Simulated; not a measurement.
Records of electronic-structure calculations.

Ta(110) / 6.0 Å vacuum / Mo(110): current against voltage. The cell holds 23 atoms: 11 Ta and 12 Mo. Cell: a = 2.860 Å, b = 2.860 Å, c = 65.579 Å, α = 90.0°, β = 90.0°, γ = 109.5°. It derives from Ta and Mo. Regions: left lead, 11 atoms (11 Ta); right lead, 12 atoms (12 Mo). Vacuum lies along c. The calculation used plane-wave DFT, PBE, PAW files; density and current solved under bias between two reservoirs (Landauer), atoms on ideal sites (and 1 further level or step), with cutoff 420 eV, 7×7×1 k-mesh, Fermi-Dirac occupations, smearing width 0.1 eV, left face Ta(110), right face Mo(110), gap 6 A, plane to plane in one of its runs. The conductance at 0 V is 9.4e13 S/m² and the current density at -0.6 V is -3.33e13 A/m². The current density at -0.3 V is -2.11e13 A/m² and the current density at 0.3 V is 2.85e13 A/m². The current density at 0.6 V is 4.87e13 A/m² and the voltage drop at 0.6 V is 0.562 V. It took 1 run, 57 min in all on 4 threads of Arm Neoverse N1, shared host (the runs of this entry). The junction passes 4.9e13 A/m² at 0.6 V and has a conductance of 9.4e13 S/m² at 0 V. With 0.093 G0 per surface cell the junction lies between tunnelling and contact. The program's warnings: xc potential rough in thin density. Spin-orbit coupling is left out, which matters for Ta.

[Hosts, paths, dates, database ids (printed as entryN), source tags and the programs' standing remarks are cut or masked in the printed files.]
